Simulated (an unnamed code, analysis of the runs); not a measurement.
**Conductance against length: (C≡C)1 chain with methyl sulfide ends, between Al (111) faces with adatoms, and longer members**

How fast does the conductance fall as the molecule grows?

Calculated with the unnamed code; DFT PBE, plane waves, PAW; relaxation of a junction, electrodes held but for their tips, in the first sound run; inputs show where later runs differ.

This is a report of a sequence of runs, with most program output left out.

## 1. Set-up

The cell holds 59 atoms: 47 Al, 2 S, 4 C and 6 H. Cell: a = 8.570 Å, b = 8.570 Å, c = 19.764 Å, α = 90.0°, β = 90.0°, γ = 60.0°. Electrodes: Al (111) 3x3 face with an adatom; the apex atoms were set 6.096 Å apart; the free molecule is CSC#CSC. Regions: lower lead, 28 atoms (28 Al); bridge, 12 atoms (2 S, 4 C and 6 H); upper lead, 19 atoms (19 Al). The structure is stacked along c, and the current runs across the ab planes.

## 2. Relaxing the junction, 59 atoms, molecule oligoyne 1, methyl sulfide ends, units 1

The bridge and the electrodes' tips relax, while 45 atoms stay at the lead's spacing, so that the ends still repeat as a lead.

input.yaml

```yaml
crystal:
  lattice:
    - [8.570134188, 0.0, 0.0]
    - [4.285067094, 7.4219539206, 0.0]
    - [0.0, 0.0, 19.7640377086]
  atoms:
    - { symbol: Al, position: [0.833333333, 0.833333333, 0.0] }
    - { symbol: Al, position: [0.833333333, 0.166666667, 0.0] }
    - { symbol: Al, position: [0.833333333, 0.5, 0.0] }
    - { symbol: Al, position: [0.166666667, 0.833333333, 0.0] }
    - { symbol: Al, position: [0.166666667, 0.166666667, 0.0] }
    - { symbol: Al, position: [0.166666667, 0.5, 0.0] }
    - { symbol: Al, position: [0.5, 0.833333333, 0.0] }
    - { symbol: Al, position: [0.5, 0.166666667, 0.0] }
[... 47 atom lines left out ...]
    - { symbol: Al, position: [0.722222222, 0.055555556, 0.881982866] }
    - { symbol: Al, position: [0.055555556, 0.388888889, 0.881982866] }
    - { symbol: Al, position: [0.055555556, 0.722222222, 0.881982866] }
    - { symbol: Al, position: [0.055555556, 0.055555556, 0.881982866] }
kpoints:
  mp_grid: { grid: [2, 2, 1] }
scf:
  occupations: { method: fermi_dirac, width: 0.1 }
hamiltonian:
  xc: pbe
relax:
  constraints:
    - { sites: [0, 1, 2, 3, 4, 5, 6, 7, 8, 9, 10, 11, 12, 13, 14, 15, 16, 17, 18, 19, 20, 21, 22, 23, 24, 25, 26, 41, 42, 43, 44, 45, 46, 47, 48, 49, 50, 51, 52, 53, 54, 55, 56, 57, 58] }
  f_tol: 0.05
  max_steps: 35
```

Started as:

```console
> dft run input.yaml --threads 16 --pin off --max-ram 61440MiB --backend cuda --events-out ev --progress --plain --runs-dir out --max-vram 78GiB
```

Wall time 26 s (1 × NVIDIA GB200 with 16 threads of Arm Neoverse V2, shared host); peak memory 1.3 GiB.

This run has no spin polarisation although its electron count is odd.

Step by step (22 of 32):

| step | energy less that of the first step (eV) | largest force component (eV/Å) |
| --- | --- | --- |
| 1 | 0.0000 | 2.2056 |
| 2 | -0.5226 | 0.9709 |
| 4 | -1.0130 | 0.3606 |
| 5 | -1.0921 | 0.1094 |
| 7 | -1.1476 | 0.2593 |
| 8 | -1.1774 | 0.2724 |
| 10 | -1.2514 | 0.5109 |
| 11 | -1.2921 | 0.5389 |
| 13 | -1.3127 | 0.3501 |
| 14 | -1.3234 | 0.0792 |
| 16 | -1.3346 | 0.1478 |
| 17 | -1.3407 | 0.3185 |
| 19 | -1.3613 | 0.2452 |
| 20 | -1.3680 | 0.1843 |
| 22 | -1.3792 | 0.1141 |
| 23 | -1.3871 | 0.0872 |
| 25 | -1.4072 | 0.0722 |
| 26 | -1.4142 | 0.2419 |
| 28 | -1.4266 | 0.1383 |
| 29 | -1.4283 | 0.1044 |
| 31 | -1.4291 | 0.0453 |
| 32 | -1.4295 | 0.0285 |

The atoms that moved most (Å):

| atom | dx | dy | dz | length |
| --- | --- | --- | --- | --- |
| S29 | -0.776 | 2.406 | 1.031 | 2.730 |
| H35 | -0.828 | 2.067 | 1.450 | 2.657 |
| H39 | 0.334 | -1.596 | -1.954 | 2.545 |
| H40 | 0.339 | -1.478 | -1.908 | 2.437 |
| H38 | -0.950 | -0.889 | -1.512 | 1.994 |
| C34 | 0.111 | -1.074 | -1.642 | 1.966 |
| C30 | -0.558 | 1.509 | 1.056 | 1.925 |
| H37 | -0.521 | 0.617 | 1.572 | 1.767 |

This step gave:

- energy at zero smearing: -28157.1211 eV

The largest force component on a free atom ends at 0.028 eV/Å, under the limit of 0.05. The apex atoms end 5.98 Å apart, and their nearest bridge atoms lie at 3.48 Å (Al–H) and 3.18 Å (Al–S).

## 3. Transmission, 59 atoms, molecule oligoyne 1, methyl sulfide ends, units 1

This step: DFT PBE, plane waves, PAW; transmission of a junction between electrodes (unnamed code).

The cell is now read as a scatterer between two semi-infinite leads, named by two sites one period apart. The scattering states in its self-consistent potential are matched to the leads' states at each energy. A mesh across the current samples the surface zone of the faces.

Edit input.yaml of step 2 so:

```diff
@@ -33,16 +33,16 @@
     - { symbol: Al, position: [0.722222222, 0.722222222, 0.236034268] }
-    - { symbol: Al, position: [0.5, 0.5, 0.345790203] }
-    - { symbol: S, position: [0.296568528, 0.772354941, 0.387798148] }
-    - { symbol: C, position: [0.086790316, 0.772355045, 0.397234155] }
-    - { symbol: C, position: [0.346106818, 0.772354952, 0.470625058] }
-    - { symbol: C, position: [0.381538084, 0.772354943, 0.52937494] }
-    - { symbol: S, position: [0.431076478, 0.77235494, 0.612201836] }
-    - { symbol: C, position: [0.640854567, 0.772355051, 0.602765787] }
[... 18 atom lines left out ...]
+    - { symbol: H, position: [0.8416094076, 0.5573694201, 0.5539524722] }
+    - { symbol: H, position: [0.7585157281, 0.6933579311, 0.4789547366] }
+    - { symbol: Al, position: [0.4896842595, 0.5045260804, 0.6500509871] }
     - { symbol: Al, position: [0.277777778, 0.277777778, 0.763965732] }
@@ -66,3 +66,3 @@
 kpoints:
-  mp_grid: { grid: [2, 2, 1] }
+  mp_grid: { grid: [4, 4, 1] }
 scf:
@@ -71,6 +71,7 @@
   xc: pbe
-relax:
-  constraints:
-    - { sites: [0, 1, 2, 3, 4, 5, 6, 7, 8, 9, 10, 11, 12, 13, 14, 15, 16, 17, 18, 19, 20, 21, 22, 23, 24, 25, 26, 41, 42, 43, 44, 45, 46, 47, 48, 49, 50, 51, 52, 53, 54, 55, 56, 57, 58] }
-  f_tol: 0.05
-  max_steps: 35
+output:
+  transmission: { leads: [[50, 8]], e_range: [-0.7, 0.7], de: 0.035, kmesh: [4, 4] }
+  dos: { projected: true, e_range: [-5, 4] }
+  write_potential: true
+  write_density: true
+  volumetric_format: npy
```

Elapsed: 2.2 min, on 1 × NVIDIA GB200 with 16 threads; peak memory 10 GiB; 16 min of CPU time.

Numbers from this step:

```yaml
energy_at_zero_smearing: -28156.1322 eV
transmission_at_the_energy_nearest_the_fermi_level_one_spin: 0.02784
step_of_the_lead_s_hamiltonian: 23.2 meV
conductance_of_the_junction: 0.03683 G₀
conductance_of_the_bulk_lead_a_3x3_cell_mean_over_the_mesh: 12.01 G₀
channels_of_the_bulk_lead_one_spin_mean_over_the_mesh: 12.06
```

The transmission, one spin by energy, zero at the Fermi level:

| energy (eV) | transmission, one spin |
| --- | --- |
| -0.700 | 0.0354 |
| -0.665 | 0.0284 |
| -0.630 | 0.0295 |
| -0.595 | 0.0274 |
| -0.560 | 0.0269 |
| -0.525 | 0.0264 |
| -0.490 | 0.0271 |
| -0.455 | 0.0412 |
| -0.420 | 0.0319 |
| -0.385 | 0.027 |
| -0.350 | 0.0250 |
| -0.315 | 0.0239 |
| -0.280 | 0.0237 |
| -0.245 | 0.0238 |
| -0.210 | 0.0241 |
| -0.175 | 0.0241 |
| -0.140 | 0.0255 |
| -0.105 | 0.0244 |
| -0.070 | 0.0268 |
| -0.035 | 0.0735 |
| 0.000 | 0.0278 |
| 0.035 | 0.0247 |
| 0.070 | 0.0246 |
| 0.105 | 0.0246 |
| 0.140 | 0.0247 |
| 0.175 | 0.0259 |
| 0.210 | 0.0267 |
| 0.245 | 0.0269 |
| 0.280 | 0.0269 |
| 0.315 | 0.0280 |
| 0.350 | 0.0347 |
| 0.385 | 0.038 |
| 0.420 | 0.0340 |
| 0.490 | 0.0287 |
| 0.525 | 0.0275 |
| 0.560 | 0.0267 |
| 0.595 | 0.0269 |
| 0.630 | 0.0271 |
| 0.665 | 0.0288 |
| 0.700 | 0.0279 |

The open channels of the lead, one spin by energy, zero at the Fermi level:

energy (eV), open channels of the lead, one spin and a bar from the least value:
```
   -0.700       11.3 #######
   -0.630       12.1 ################
   -0.560       10.9 ###
   -0.490       10.9 ###
   -0.420       10.9 ###
   -0.350       10.7 
   -0.315       10.9 ###
   -0.245       12.4 #####################
   -0.175       12.4 #####################
   -0.105       12.1 ################
   -0.035       12.1 ################
    0.000       12.1 ################
    0.035       12.1 ################
    0.105       11.3 #######
    0.175       12.4 #####################
    0.245       12.8 #########################
    0.315       12.1 ################
    0.350       12.1 ################
    0.420       12.4 #####################
    0.490       12.4 #####################
    0.560       12.4 #####################
    0.630       12.4 #####################
    0.700       13.2 ##############################
```

The planar mean of the electrostatic potential energy, less the Fermi level by z:

| z (Å) | planar mean of the electrostatic potential energy, less the Fermi level (eV) |
| --- | --- |
| 0.0 | -7.42 |
| 0.5 | -6.09 |
| 1.0 | -1.05 |
| 1.5 | -2.53 |
| 2.0 | -6.88 |
| 2.5 | -7.32 |
| 3.0 | -4.46 |
| 3.5 | -0.547 |
| 4.0 | -4.52 |
| 4.5 | -7.26 |
| 5.0 | -6.90 |
| 5.5 | -2.12 |
| 6.0 | 1.74 |
| 6.5 | 2.38 |
| 7.0 | 2.57 |
| 7.5 | 2.73 |
| 8.0 | 2.36 |
| 8.5 | 0.578 |
| 9.0 | 0.280 |
| 9.5 | 0.631 |
| 10.0 | -0.0430 |
| 10.5 | 0.788 |
| 11.0 | 1.45 |
| 11.5 | 1.94 |
| 12.0 | 2.52 |
| 12.5 | 2.54 |
| 13.0 | 2.49 |
| 13.5 | 2.24 |
| 14.0 | 0.585 |
| 14.5 | -5.14 |
| 15.0 | -7.30 |
| 15.5 | -6.71 |
| 16.0 | -1.87 |
| 16.5 | -1.57 |
| 17.0 | -6.57 |
| 17.5 | -7.39 |
| 18.0 | -5.58 |
| 18.5 | -0.759 |
| 19.0 | -3.35 |
| 19.5 | -7.17 |

By hand: the program gives 4.4863 × 10^12 S/m² over the cell's cross-section of 63.61 Å² = 6.361 × 10^-19 m², so one cell conducts 2.854 × 10^-6 S. Divided by G0 = 2e²/h = 7.748 × 10^-5 S this is 0.0368 G0, a resistance of 350 kΩ.

The conductance is 0.0368 G₀; the transmission at the nearest energy alone would give 0.0278 G₀, so T(E) varies within the thermal window. The value hangs on where a semilocal functional puts the molecule's levels, which is known only roughly. The lead's Hamiltonian steps by 23.2 meV, which the program lets pass, though it counts in the error estimate. The largest term of the program's error estimate is 139 %, from the k-mesh.

## 4. Conductance and thermopower from T(E)

This step: Landauer integrals over the computed T(E), interpolated linearly between its energies (analysis of the runs above).

Conductance and thermopower are moments of T(E) over the thermal window; sliding the window along E stands for a gate that leaves T(E) rigid.

This step gave:

| Quantity | Value |
| --- | --- |
| conductance at 300 K, interpolated from T(E) | 0.03660 G₀ |
| thermopower at 300 K | 31.23 μV/K |
| Lorenz number over L0 | 0.7984 |

T(E) held rigid; rough near sharp steps of T(E). The conductance at 300 K by shift of the leads' level:

| shift of the leads' level (eV) | conductance at 300 K (G₀) |
| --- | --- |
| -0.350 | 0.0261 |
| -0.300 | 0.0244 |
| -0.250 | 0.0240 |
| -0.200 | 0.0243 |
| -0.150 | 0.0256 |
| -0.100 | 0.0302 |
| -0.050 | 0.0401 |
| 0.000 | 0.0366 |
| 0.050 | 0.0278 |
| 0.100 | 0.0253 |
| 0.150 | 0.0254 |
| 0.200 | 0.0263 |
| 0.250 | 0.0272 |
| 0.300 | 0.0291 |
| 0.350 | 0.0328 |

T(E) held rigid; rough near sharp steps of T(E). The thermopower at 300 K by shift of the leads' level:

| shift of the leads' level (eV) | thermopower at 300 K (μV/K) |
| --- | --- |
| -0.350 | 14.5 |
| -0.300 | 6.05 |
| -0.250 | -0.0370 |
| -0.200 | -4.97 |
| -0.150 | -15.2 |
| -0.100 | -34.6 |
| -0.050 | -16.6 |
| 0.000 | 31.2 |
| 0.050 | 26.8 |
| 0.100 | 6.21 |
| 0.150 | -2.78 |
| 0.200 | -4.86 |
| 0.250 | -7.05 |
| 0.300 | -14.1 |
| 0.350 | -12.5 |

The two levels move by half the bias each and T(E) is held rigid. Table of current from the zero-bias T(E) by bias:

| bias (V) | current from the zero-bias T(E) (μA) |
| --- | --- |
| 0.000 | 0 |
| 0.100 | 0.277 |
| 0.200 | 0.515 |
| 0.300 | 0.719 |
| 0.400 | 0.916 |
| 0.500 | 1.11 |
| 0.600 | 1.31 |
| 0.700 | 1.53 |
| 0.800 | 1.77 |

By hand, Mott's formula: S = −(π²k²T/3e) d ln T/dE, and π²k²T/3e = 7.33 μV/K × eV at 300 K. The computed T is 0.0268 at -0.070 eV and 0.0246 at +0.070 eV, so d ln T/dE ≈ -0.613 per eV and S ≈ 4.49 μV/K, against 31.2 from the integrals. The two differ since ln T is not straight over the thermal window.

The thermopower is 31.2 μV/K. The Lorenz ratio is 0.80, where the Wiedemann-Franz law gives 1. These values rest on a semilocal level alignment and on the mesh across the current. Moving the level by up to 0.1 eV either way gives -35 to 31 μV/K.

## 5. Relaxing the junction, 61 atoms, molecule oligoyne 2, methyl sulfide ends, units 2

This step: DFT PBE, plane waves, PAW; relaxation of a junction, electrodes held but for their tips (unnamed code).

System of this step: (C≡C)2 chain with methyl sulfide ends, between Al (111) faces with adatoms. The cell holds 61 atoms: 47 Al, 2 S, 6 C and 6 H. Its edges and angles: a = 8.570 Å, b = 8.570 Å, c = 22.441 Å, α = 90.0°, β = 90.0°, γ = 60.0°. Electrodes: Al (111) 3x3 face with an adatom; the apex atoms were set 8.773 Å apart; the free molecule is CSC#CC#CSC. Regions: lower lead, 28 atoms (28 Al); bridge, 14 atoms (2 S, 6 C and 6 H); upper lead, 19 atoms (19 Al). The structure is stacked along c, and the current runs across the ab planes.

input.yaml

```yaml
crystal:
  lattice:
    - [8.570134188, 0.0, 0.0]
    - [4.285067094, 7.4219539206, 0.0]
    - [0.0, 0.0, 22.4410917675]
  atoms:
    - { symbol: Al, position: [0.833333333, 0.833333333, 0.0] }
    - { symbol: Al, position: [0.833333333, 0.166666667, 0.0] }
    - { symbol: Al, position: [0.833333333, 0.5, 0.0] }
    - { symbol: Al, position: [0.166666667, 0.833333333, 0.0] }
    - { symbol: Al, position: [0.166666667, 0.166666667, 0.0] }
    - { symbol: Al, position: [0.166666667, 0.5, 0.0] }
    - { symbol: Al, position: [0.5, 0.833333333, 0.0] }
    - { symbol: Al, position: [0.5, 0.166666667, 0.0] }
[... 49 atom lines left out ...]
    - { symbol: Al, position: [0.722222222, 0.055555556, 0.896061426] }
    - { symbol: Al, position: [0.055555556, 0.388888889, 0.896061426] }
    - { symbol: Al, position: [0.055555556, 0.722222222, 0.896061426] }
    - { symbol: Al, position: [0.055555556, 0.055555556, 0.896061426] }
kpoints:
  mp_grid: { grid: [2, 2, 1] }
scf:
  occupations: { method: fermi_dirac, width: 0.1 }
hamiltonian:
  xc: pbe
relax:
  constraints:
    - { sites: [0, 1, 2, 3, 4, 5, 6, 7, 8, 9, 10, 11, 12, 13, 14, 15, 16, 17, 18, 19, 20, 21, 22, 23, 24, 25, 26, 43, 44, 45, 46, 47, 48, 49, 50, 51, 52, 53, 54, 55, 56, 57, 58, 59, 60] }
  f_tol: 0.05
  max_steps: 35
```

Run time: 22 s. Hardware: 1 × NVIDIA GB200 with 16 threads; peak memory 1.3 GiB.

The steps of the relaxation (22 of 24):

| step | energy less that of the first step (eV) | largest force component (eV/Å) |
| --- | --- | --- |
| 1 | 0.0000 | 7.6378 |
| 2 | -1.2646 | 3.0646 |
| 3 | -1.6712 | 1.5950 |
| 4 | -1.8706 | 1.0557 |
| 5 | -1.9954 | 0.1277 |
| 6 | -2.0633 | 0.1030 |
| 8 | -2.1668 | 0.0891 |
| 9 | -2.2248 | 0.1561 |
| 10 | -2.2757 | 0.2156 |
| 11 | -2.2974 | 0.3456 |
| 12 | -2.3388 | 0.3797 |
| 13 | -2.3668 | 0.2745 |
| 14 | -2.3860 | 0.0868 |
| 15 | -2.3932 | 0.1808 |
| 16 | -2.3975 | 0.1150 |
| 17 | -2.4033 | 0.0838 |
| 19 | -2.4104 | 0.0570 |
| 20 | -2.4154 | 0.0520 |
| 21 | -2.4203 | 0.0311 |
| 22 | -2.4232 | 0.0394 |
| 23 | -2.4238 | 0.0396 |
| 24 | -2.4240 | 0.0391 |

The atoms that moved most (Å):

| atom | dx | dy | dz | length |
| --- | --- | --- | --- | --- |
| H41 | 2.043 | 1.186 | -1.541 | 2.821 |
| H39 | -0.655 | 1.994 | 1.679 | 2.688 |
| H40 | 2.246 | 0.472 | -1.300 | 2.638 |
| S35 | 2.350 | -0.551 | -0.788 | 2.539 |
| C36 | 1.930 | 0.587 | -1.115 | 2.305 |
| H37 | -0.575 | 1.603 | 1.486 | 2.261 |
| C30 | -0.380 | 1.466 | 1.385 | 2.052 |
| H38 | 0.488 | 1.510 | 1.153 | 1.961 |

The largest force component on a free atom ends at 0.039 eV/Å, under the limit of 0.05. The apex atoms end 8.69 Å apart, and their nearest bridge atoms lie at 3.05 Å (Al–S) and 3.97 Å (Al–H).

## 6. The open system, 61 atoms, molecule oligoyne 2, methyl sulfide ends, units 2

This step: DFT PBE, plane waves, PAW; transmission of a junction between electrodes (unnamed code).

The transmission is computed for this geometry in the same way.

Edit input.yaml of step 5 so:

```diff
@@ -33,18 +33,18 @@
     - { symbol: Al, position: [0.722222222, 0.722222222, 0.207877149] }
-    - { symbol: Al, position: [0.5, 0.5, 0.304540023] }
-    - { symbol: S, position: [0.561433584, 0.227642189, 0.339374529] }
-    - { symbol: C, position: [0.350610945, 0.227635542, 0.341213546] }
-    - { symbol: C, position: [0.595778991, 0.227642045, 0.413592105] }
-    - { symbol: C, position: [0.620441877, 0.227641965, 0.466232571] }
-    - { symbol: C, position: [0.651915906, 0.227641967, 0.533767418] }
-    - { symbol: C, position: [0.676578753, 0.227642032, 0.586407881] }
[... 22 atom lines left out ...]
+    - { symbol: H, position: [0.1839119316, 0.2672116761, 0.5673414358] }
+    - { symbol: H, position: [0.9956229681, 0.4458723876, 0.6071783415] }
+    - { symbol: Al, position: [0.5002264074, 0.4992808407, 0.6944416109] }
     - { symbol: Al, position: [0.277777778, 0.277777778, 0.792122851] }
@@ -68,3 +68,3 @@
 kpoints:
-  mp_grid: { grid: [2, 2, 1] }
+  mp_grid: { grid: [4, 4, 1] }
 scf:
@@ -73,6 +73,7 @@
   xc: pbe
-relax:
-  constraints:
-    - { sites: [0, 1, 2, 3, 4, 5, 6, 7, 8, 9, 10, 11, 12, 13, 14, 15, 16, 17, 18, 19, 20, 21, 22, 23, 24, 25, 26, 43, 44, 45, 46, 47, 48, 49, 50, 51, 52, 53, 54, 55, 56, 57, 58, 59, 60] }
-  f_tol: 0.05
-  max_steps: 35
+output:
+  transmission: { leads: [[52, 8]], e_range: [-0.7, 0.7], de: 0.035, kmesh: [4, 4] }
+  dos: { projected: true, e_range: [-5, 4] }
+  write_potential: true
+  write_density: true
+  volumetric_format: npy
```

Wall time 2 min (1 × NVIDIA GB200 with 16 threads); peak memory 11 GiB.

Transmission, one spin against energy, zero at the Fermi level:

| energy (eV) | transmission, one spin |
| --- | --- |
| -0.700 | 0.0123 |
| -0.630 | 0.00993 |
| -0.560 | 0.00874 |
| -0.490 | 0.00976 |
| -0.455 | 0.0166 |
| -0.420 | 0.00927 |
| -0.350 | 0.00708 |
| -0.315 | 0.00672 |
| -0.245 | 0.00666 |
| -0.175 | 0.00710 |
| -0.105 | 0.00943 |
| -0.035 | 0.0166 |
| 0.000 | 0.00828 |
| 0.035 | 0.00769 |
| 0.105 | 0.00811 |
| 0.175 | 0.00937 |
| 0.245 | 0.0104 |
| 0.315 | 0.0125 |
| 0.350 | 0.0133 |
| 0.420 | 0.0141 |
| 0.490 | 0.0126 |
| 0.560 | 0.0141 |
| 0.630 | 0.0161 |
| 0.700 | 0.0187 |

The conductance is 0.0118 G₀; the transmission at the nearest energy alone would give 0.00828 G₀, so T(E) varies within the thermal window. The conductance is 0.32 times that of the last run that gave one. The lead's Hamiltonian steps by 25.1 meV, which the program calls too much for a lead. The largest term of the program's error estimate is 213 %, from band edges of the leads and from resonances.

(Continued in part 2 of 2.)

[Logs are printed without paths, hosts, clocks, repeated set-up lines and the standing remarks that a program may print on its own settings, such as how far it seeks lower states.]

[Hosts, paths, dates, database ids (printed as entryN), source tags and the programs' standing remarks are cut or masked in the printed files.]
